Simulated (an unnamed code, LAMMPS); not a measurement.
# Gaps and forces of glassy Na2MgSi3O8 (182 atoms) up the ladder of functionals, part 4 of 4

Wanted: a ladder of functionals for glassy Na2MgSi3O8 (182 atoms) at one geometry.

unnamed code; Kohn-Sham DFT, PBE, PAW (set soft_2), plane waves.

The cell: 13 Mg, 26 Na, 104 O and 39 Si. The quench rate of 20 K/ps is many orders above laboratory rates. The starting topology of bonds comes from the classical model. Sampling is at Γ alone, for a cell whose shortest periodic width is 13 Å.

So far. Step 11 (Functional PBE0, support functions): Forces differ from the reference by 181 meV/Å r.m.s., 14 % of their size; the pressure by -4.4 GPa and the gap by +2.3 eV. The two runs also began from different starting densities, which bears on cycles and time. Against plane waves with the same functional the forces differ by 0.69 meV/Å r.m.s. Step 12 (Another setting: basis.ecutwfc = "600 eV"): Forces differ from the reference by 0.46 meV/Å r.m.s., 0.035 % of their size; the energy by -3.3 meV/atom.

### 14. The reference in detail

The comparisons rest on this run, so its electronic structure is set out here.

Length of the force by element:

```
element  coordination  atoms  mean length of the force (eV/Å)  spread  least  most
     Mg           all     13                             1.40   0.637  0.320  2.29
     Na           all     26                            0.706   0.301  0.180  1.61
      O           all    104                             2.11    1.07  0.435  6.59
     Si           all     39                             2.49    1.23  0.196  5.23
```

Löwdin charges by element (they lack the spilled electrons, 0.062 e an atom on average):

```
element  coordination  atoms  mean charge (e)  spread  least    most
     Mg           all     13             1.61  0.0197   1.59    1.65
     Na           all     26            0.788  0.0178  0.744   0.818
      O           all    104           -0.921   0.113  -1.33  -0.774
     Si           all     39             1.68  0.0524   1.56    1.77
```

States in the cell by windows of 1 eV, zero at the Fermi level; the larger projections on atomic orbitals stand beside the total:

```
from (eV)  to (eV)  total    O p  Si p  O s
      -18      -17    9.6    0.1   1.0  8.0
      -17      -16    2.0    0.0   0.3  1.6
      -16      -13    0.0    0.0   0.0  0.0
      -13      -12    8.7    5.8   0.5  0.4
      -12      -11   15.4   10.5   1.1  0.8
      -11      -10   18.9   13.3   2.0  0.9
      -10       -9   30.0   22.2   4.7  0.9
       -9       -8   34.2   26.1   6.0  0.6
       -8       -7   40.2   31.8   4.1  1.9
       -7       -6   88.0   73.8   6.7  3.5
       -6       -5  107.6   95.7   5.0  2.5
       -5       -4  103.3   95.6   3.0  1.2
       -4       -3  109.7  103.8   2.1  0.8
       -3       -2   55.7   53.3   0.8  0.2
       -2       -1   10.4   10.0   0.1  0.0
       -1        0    1.9    1.8   0.0  0.0
        0        1    2.0    0.1   0.0  0.5
        1        2    4.3    0.5   0.2  0.5
        2        3   14.7    1.6   0.8  2.0
        3        4   25.5    2.6   3.3  3.0
        4        5   39.9    3.5  10.3  3.7
```

The curve was stored every 0.10 eV, coarse against its broadening of 0.08 eV, so these counts are rough.

Between -26 and -18 eV lie 352 more states.

The stored curve holds about 988 of the 1144 electrons; the rest, give or take the few that broadening carries across the Fermi level, lie in deeper levels below its range.

The levels nearest the highest filled one (over half full), pooled over k-points and spins:

```
level less the highest filled one (eV)  occupation
                                 -1.02           2
                                -0.926           2
                                -0.838           2
                                -0.612           2
                                -0.257           2
                                     0           2
                                  1.78           0
                                  2.54           0
                                  2.61           0
                                  2.96           0
                                  3.26           0
                                  3.30           0
```

Electrostatic potential energy in the ac plane at fractional y = 0.275, with atoms of Mg and Na and O and Si within 0.2 Å of it. With pseudopotentials it is smooth inside the atoms' cores, unlike the true potential.

Ten even steps from '0' (-43 eV) to '9' (10 eV), each cell a mean:
```
99999997200152138887787679999721477789
99999963344686579988983015655511489999
99999830168999999889996445100367999999
99989975689999999999999987201479999999
57999999998888999899999998767899999997
02799999986678984238999999999999999982
34789999987789983026899999999999999996
31148899999899998643468999999999999997
10016779999999998500037999999889999886
53368999999999998631258999999989997336
98899999998899997677889999999999998568
99999999988789998899999999999987888999
99999999988888999999999999999721389999
99988888999999887788999999999721489999
99874236899999862158999998899998999999
88861004898999985478999999999999987568
89886457997799998899999999999999972005
99778899999999999999999999999999985237
98436999999987889999999998645899998889
99778999999851268999999998412699999999
99888999999863478999999999877999999999
67888999999888889988788999999999999997
03899998766789999863147899999999988861
36999997300267689862147999999998876664
```
Columns run along a (13.3 Å; values clipped at the 3rd and 97th percentile), rows up along c (13.3 Å). Atoms in or near the plane, at fractional coordinates: Mg at (0.14, 0.35), Na at (0.93, 0.30), O at (0.01, 0.76), O at (0.82, 0.45), O at (0.81, 0.95), O at (0.46, 0.74), O at (0.62, 0.92), O at (0.19, 0.89), Si at (0.26, 0.99), Si at (0.04, 0.65).

Valence density in the ac plane at fractional y = 0.275, with atoms of Mg and Na and O and Si within 0.2 Å of it. It is the smooth field of the valence electrons, not physical close to the nuclei.

Values in units of 1e0 e/Å³, 13 rows by 16 columns, each cell a mean:
```
0.2 0.1 0.5 1.2 0.4 1.7 2.2 0.2 0.2 2.2 2.1 0.3 2.2 3.4 0.3 0.2
0.1 0.1 1.7 3.7 0.4 0.1 0.2 0.1 0.1 1.4 1.5 0.3 0.6 0.6 0.1 0.0
2.3 0.3 0.1 0.2 0.3 0.1 0.3 1.0 0.2 0.0 0.1 0.4 0.3 0.0 0.0 1.0
2.8 0.4 0.2 0.1 0.4 0.2 1.0 4.0 0.7 0.1 0.0 0.1 0.1 0.0 0.1 1.2
0.3 0.5 1.0 0.3 0.0 0.0 0.2 0.5 0.3 0.2 0.0 0.0 0.0 0.1 0.4 0.7
0.3 0.2 0.2 0.1 0.0 0.1 0.5 1.1 0.3 0.1 0.0 0.0 0.1 0.1 1.2 1.9
0.0 0.0 0.0 0.0 0.2 0.1 0.3 0.5 0.1 0.0 0.0 0.1 1.2 2.2 0.3 0.1
0.0 0.1 0.9 0.1 0.1 0.0 0.6 2.0 0.1 0.0 0.1 0.1 1.4 2.4 0.2 0.0
0.1 1.1 8.8 0.5 0.8 0.3 0.5 1.5 0.1 0.3 0.2 0.1 0.1 0.1 2.4 2.7
0.5 1.3 0.3 0.1 0.5 0.2 0.0 0.0 0.1 0.2 0.2 0.5 0.2 0.0 2.9 3.3
0.5 1.4 0.2 0.0 0.1 3.2 1.5 0.0 0.0 0.0 0.4 3.5 1.2 0.1 0.0 0.0
0.9 0.2 0.2 0.3 0.1 0.7 0.4 0.1 0.2 0.1 0.1 0.3 0.2 0.0 0.1 0.5
2.8 0.2 0.2 0.5 0.3 0.6 0.6 0.2 3.5 0.4 0.1 0.0 0.2 0.3 0.2 1.9
```
Columns run along a (13.3 Å), rows up along c (13.3 Å). Atoms in or near the plane, at fractional coordinates: Mg at (0.14, 0.35), Na at (0.93, 0.30), O at (0.01, 0.76), O at (0.82, 0.45), O at (0.81, 0.95), O at (0.46, 0.74), O at (0.62, 0.92), O at (0.19, 0.89), Si at (0.26, 0.99), Si at (0.04, 0.65).

Mean Löwdin charges: Mg +1.61, Na +0.79, O -0.92, Si +1.68 e (they miss 0.99 % of the electrons, so they add up to more than the cell's charge).

### 15. Local order

These statistics describe the geometry on which the runs were made.

Density 2.58 g/cm³, 13.00 Å³ an atom.

Pair distribution functions g(r), in bins of 0.2 Å:

```csv
r (Å),total,O-O,O-Si,O-Na,O-Mg,Si-Si,Si-Na
1.50,1.35,0.00,5.50,0.00,0.00,0.00,0.00
1.70,2.05,0.00,8.33,0.00,0.00,0.00,0.00
1.90,0.25,0.00,0.00,0.00,3.11,0.00,0.00
2.10,0.48,0.00,0.00,0.77,4.30,0.00,0.00
2.30,0.46,0.00,0.00,2.07,1.48,0.00,0.00
2.50,1.14,2.25,0.00,2.31,0.24,0.00,0.00
2.70,1.51,3.54,0.03,1.33,0.09,0.00,0.37
2.90,0.76,0.86,0.13,1.19,0.50,0.58,1.10
3.10,0.98,0.87,0.29,0.69,0.51,4.22,2.30
3.30,0.98,0.93,0.48,0.74,0.51,1.87,2.54
3.50,0.93,0.67,1.11,0.71,0.63,0.10,2.87
3.70,1.00,0.82,1.36,0.99,0.86,0.27,1.08
3.90,1.06,0.72,1.58,0.80,1.48,0.72,1.53
4.10,1.16,0.75,2.12,0.93,1.07,0.89,0.61
4.30,1.06,0.70,1.51,1.16,1.44,0.94,0.40
4.50,1.09,1.04,0.94,1.33,1.97,1.16,0.50
4.70,0.96,1.09,0.73,1.29,1.01,1.23,0.50
4.90,0.98,1.19,0.74,1.14,0.95,0.78,0.93
5.10,1.02,1.41,0.73,0.99,0.61,1.41,0.71
5.30,0.95,1.22,0.67,0.91,0.60,1.36,0.76
5.50,0.91,0.96,0.83,0.81,0.90,1.07,1.07
5.70,0.95,1.01,0.96,0.84,0.79,0.95,1.00
5.90,0.99,0.89,1.03,0.82,0.86,0.85,1.60
6.10,0.97,0.75,1.12,0.92,1.10,0.67,1.23
6.30,0.93,0.89,1.04,0.92,0.96,0.68,1.08
6.50,1.06,0.85,1.16,1.25,1.13,1.00,1.12
```

Local excerpt of 10 atoms (numbers count through the whole input) about O92, picked at random; x, y, z are measured from there.

| atom | x | y | z | distance (Å) | Löwdin charge (e) | Fx | Fy | Fz (eV/Å) |
| --- | --- | --- | --- | --- | --- | --- | --- | --- |
| O92 | 0.00 | 0.00 | 0.00 | 0.00 | -0.80 | 2.31 | -0.44 | -0.21 |
| Si169 | -1.57 | -0.17 | 0.08 | 1.58 | 1.65 | -1.66 | 0.93 | 1.18 |
| Si154 | 1.17 | 0.73 | 0.86 | 1.62 | 1.66 | -0.54 | 0.81 | 0.05 |
| O53 | 0.69 | 2.27 | 1.02 | 2.58 | -0.82 | 0.48 | 0.78 | 0.14 |
| O126 | -2.26 | 1.24 | -0.12 | 2.58 | -1.04 | -1.01 | 1.46 | -0.72 |
| O65 | -2.05 | -1.31 | -0.91 | 2.59 | -1.03 | -0.42 | -1.78 | -0.82 |
| O87 | -1.94 | -0.63 | 1.67 | 2.63 | -0.83 | 0.25 | -0.02 | 0.70 |
| O42 | 1.25 | 0.15 | 2.37 | 2.68 | -1.01 | 0.34 | -0.81 | 0.45 |
| O141 | 2.58 | 1.03 | -0.01 | 2.78 | -0.83 | 0.24 | -1.42 | 1.47 |
| O68 | 2.30 | -1.72 | 0.13 | 2.88 | -0.99 | 1.65 | 1.69 | 2.32 |

### 16. Summary of results

```
free energy per atom                             : -811.2462 eV/atom
pressure                                         : 4.941 GPa
r.m.s. force component                           : 1.305 eV/Å
gap (highest filled to lowest empty level) : 1.777 eV
wall time of the 10 DFT runs                     : 9.5 min
```

In order of size, the gap is 1.67 eV (LDA), 1.76 eV (PBEsol), 1.78 eV (PBE), 2.28 eV (r2SCAN), 3.31 eV (HSE06), 3.64 eV (B3LYP) and 4.07 eV (PBE0). Among the changes of functional, dispersion, potentials or spin set against this reference that can be judged, functional PBE0 moves the forces most, by 181 meV/Å r.m.s. (14 %). Left aside here: functional HSE06, support functions (178 meV/Å) and functional PBE0, support functions (181 meV/Å). The gap changes by +1.53 eV with HSE06.

The highest filled and lowest empty levels differ by 1.78 eV (at Γ alone); a semilocal functional tends to put such gaps too low. In a disordered cell it changes from sample to sample, and tail or defect levels can set it.

Caveats: The force components of 1.3 eV/Å r.m.s. hold both thermal displacement and the mismatch between the potential that made the cell and DFT. The pressure of 4.9 GPa is that of one thermal frame, in which the classical model's bond lengths enter as well as the volume, without the kinetic term.

Wall times in the study that this comes from, which may hold more runs than are used here (Na2MgSi3O8, 182 atoms), on shared hosts:

| program | run | level | k-mesh | cutoff | hardware | wall time |
| --- | --- | --- | --- | --- | --- | --- |
| unnamed code | SCF and DOS | PBE | 1×1×1 | 420 eV | 1 × NVIDIA H100 80GB HBM3 with 5 threads of AMD EPYC 7R13 (Zen 3) | 3.5 s |
| unnamed code | SCF and DOS | HSE06 | 1×1×1 | 420 eV | 1 × NVIDIA H100 80GB HBM3 with 5 threads of AMD EPYC 7R13 (Zen 3) | 1.9 min |
| unnamed code | SCF and DOS | r2SCAN | 1×1×1 | 500 eV | 1 × NVIDIA H100 80GB HBM3 with 5 threads of AMD EPYC 7R13 (Zen 3) | 4.6 s |
| unnamed code | SCF and DOS | LDA | 1×1×1 | 420 eV | 1 × NVIDIA H100 80GB HBM3 with 5 threads of AMD EPYC 7R13 (Zen 3) | 3.1 s |
| unnamed code | SCF and DOS | HSE06, medium-accuracy support functions | 1×1×1 | 464 eV | 1 × NVIDIA H100 80GB HBM3 with 5 threads of AMD EPYC 7R13 (Zen 3) | 31 s |
| unnamed code | SCF and DOS | PBE0 | 1×1×1 | 420 eV | 1 × NVIDIA H100 80GB HBM3 with 5 threads of AMD EPYC 7R13 (Zen 3) | 1.8 min |
| unnamed code | SCF and DOS | PBEsol | 1×1×1 | 420 eV | 1 × NVIDIA H100 80GB HBM3 with 5 threads of AMD EPYC 7R13 (Zen 3) | 3.3 s |
| unnamed code | SCF and DOS | B3LYP | 1×1×1 | 420 eV | 1 × NVIDIA H100 80GB HBM3 with 5 threads of AMD EPYC 7R13 (Zen 3) | 1.8 min |
| unnamed code | SCF and DOS | PBE0, medium-accuracy support functions | 1×1×1 | 464 eV | 1 × NVIDIA H100 80GB HBM3 with 5 threads of AMD EPYC 7R13 (Zen 3) | 3.1 min |
| unnamed code | SCF and DOS | PBE | 1×1×1 | 600 eV | 1 × NVIDIA H100 80GB HBM3 with 5 threads of AMD EPYC 7R13 (Zen 3) | 5.9 s |

[Logs are printed without paths, hosts, clocks, repeated set-up lines and the standing remarks that a program may print on its own settings, such as how far it seeks lower states.]

[Hosts, paths, dates, database ids (printed as entryN), source tags and the programs' standing remarks are cut or masked in the printed files.]
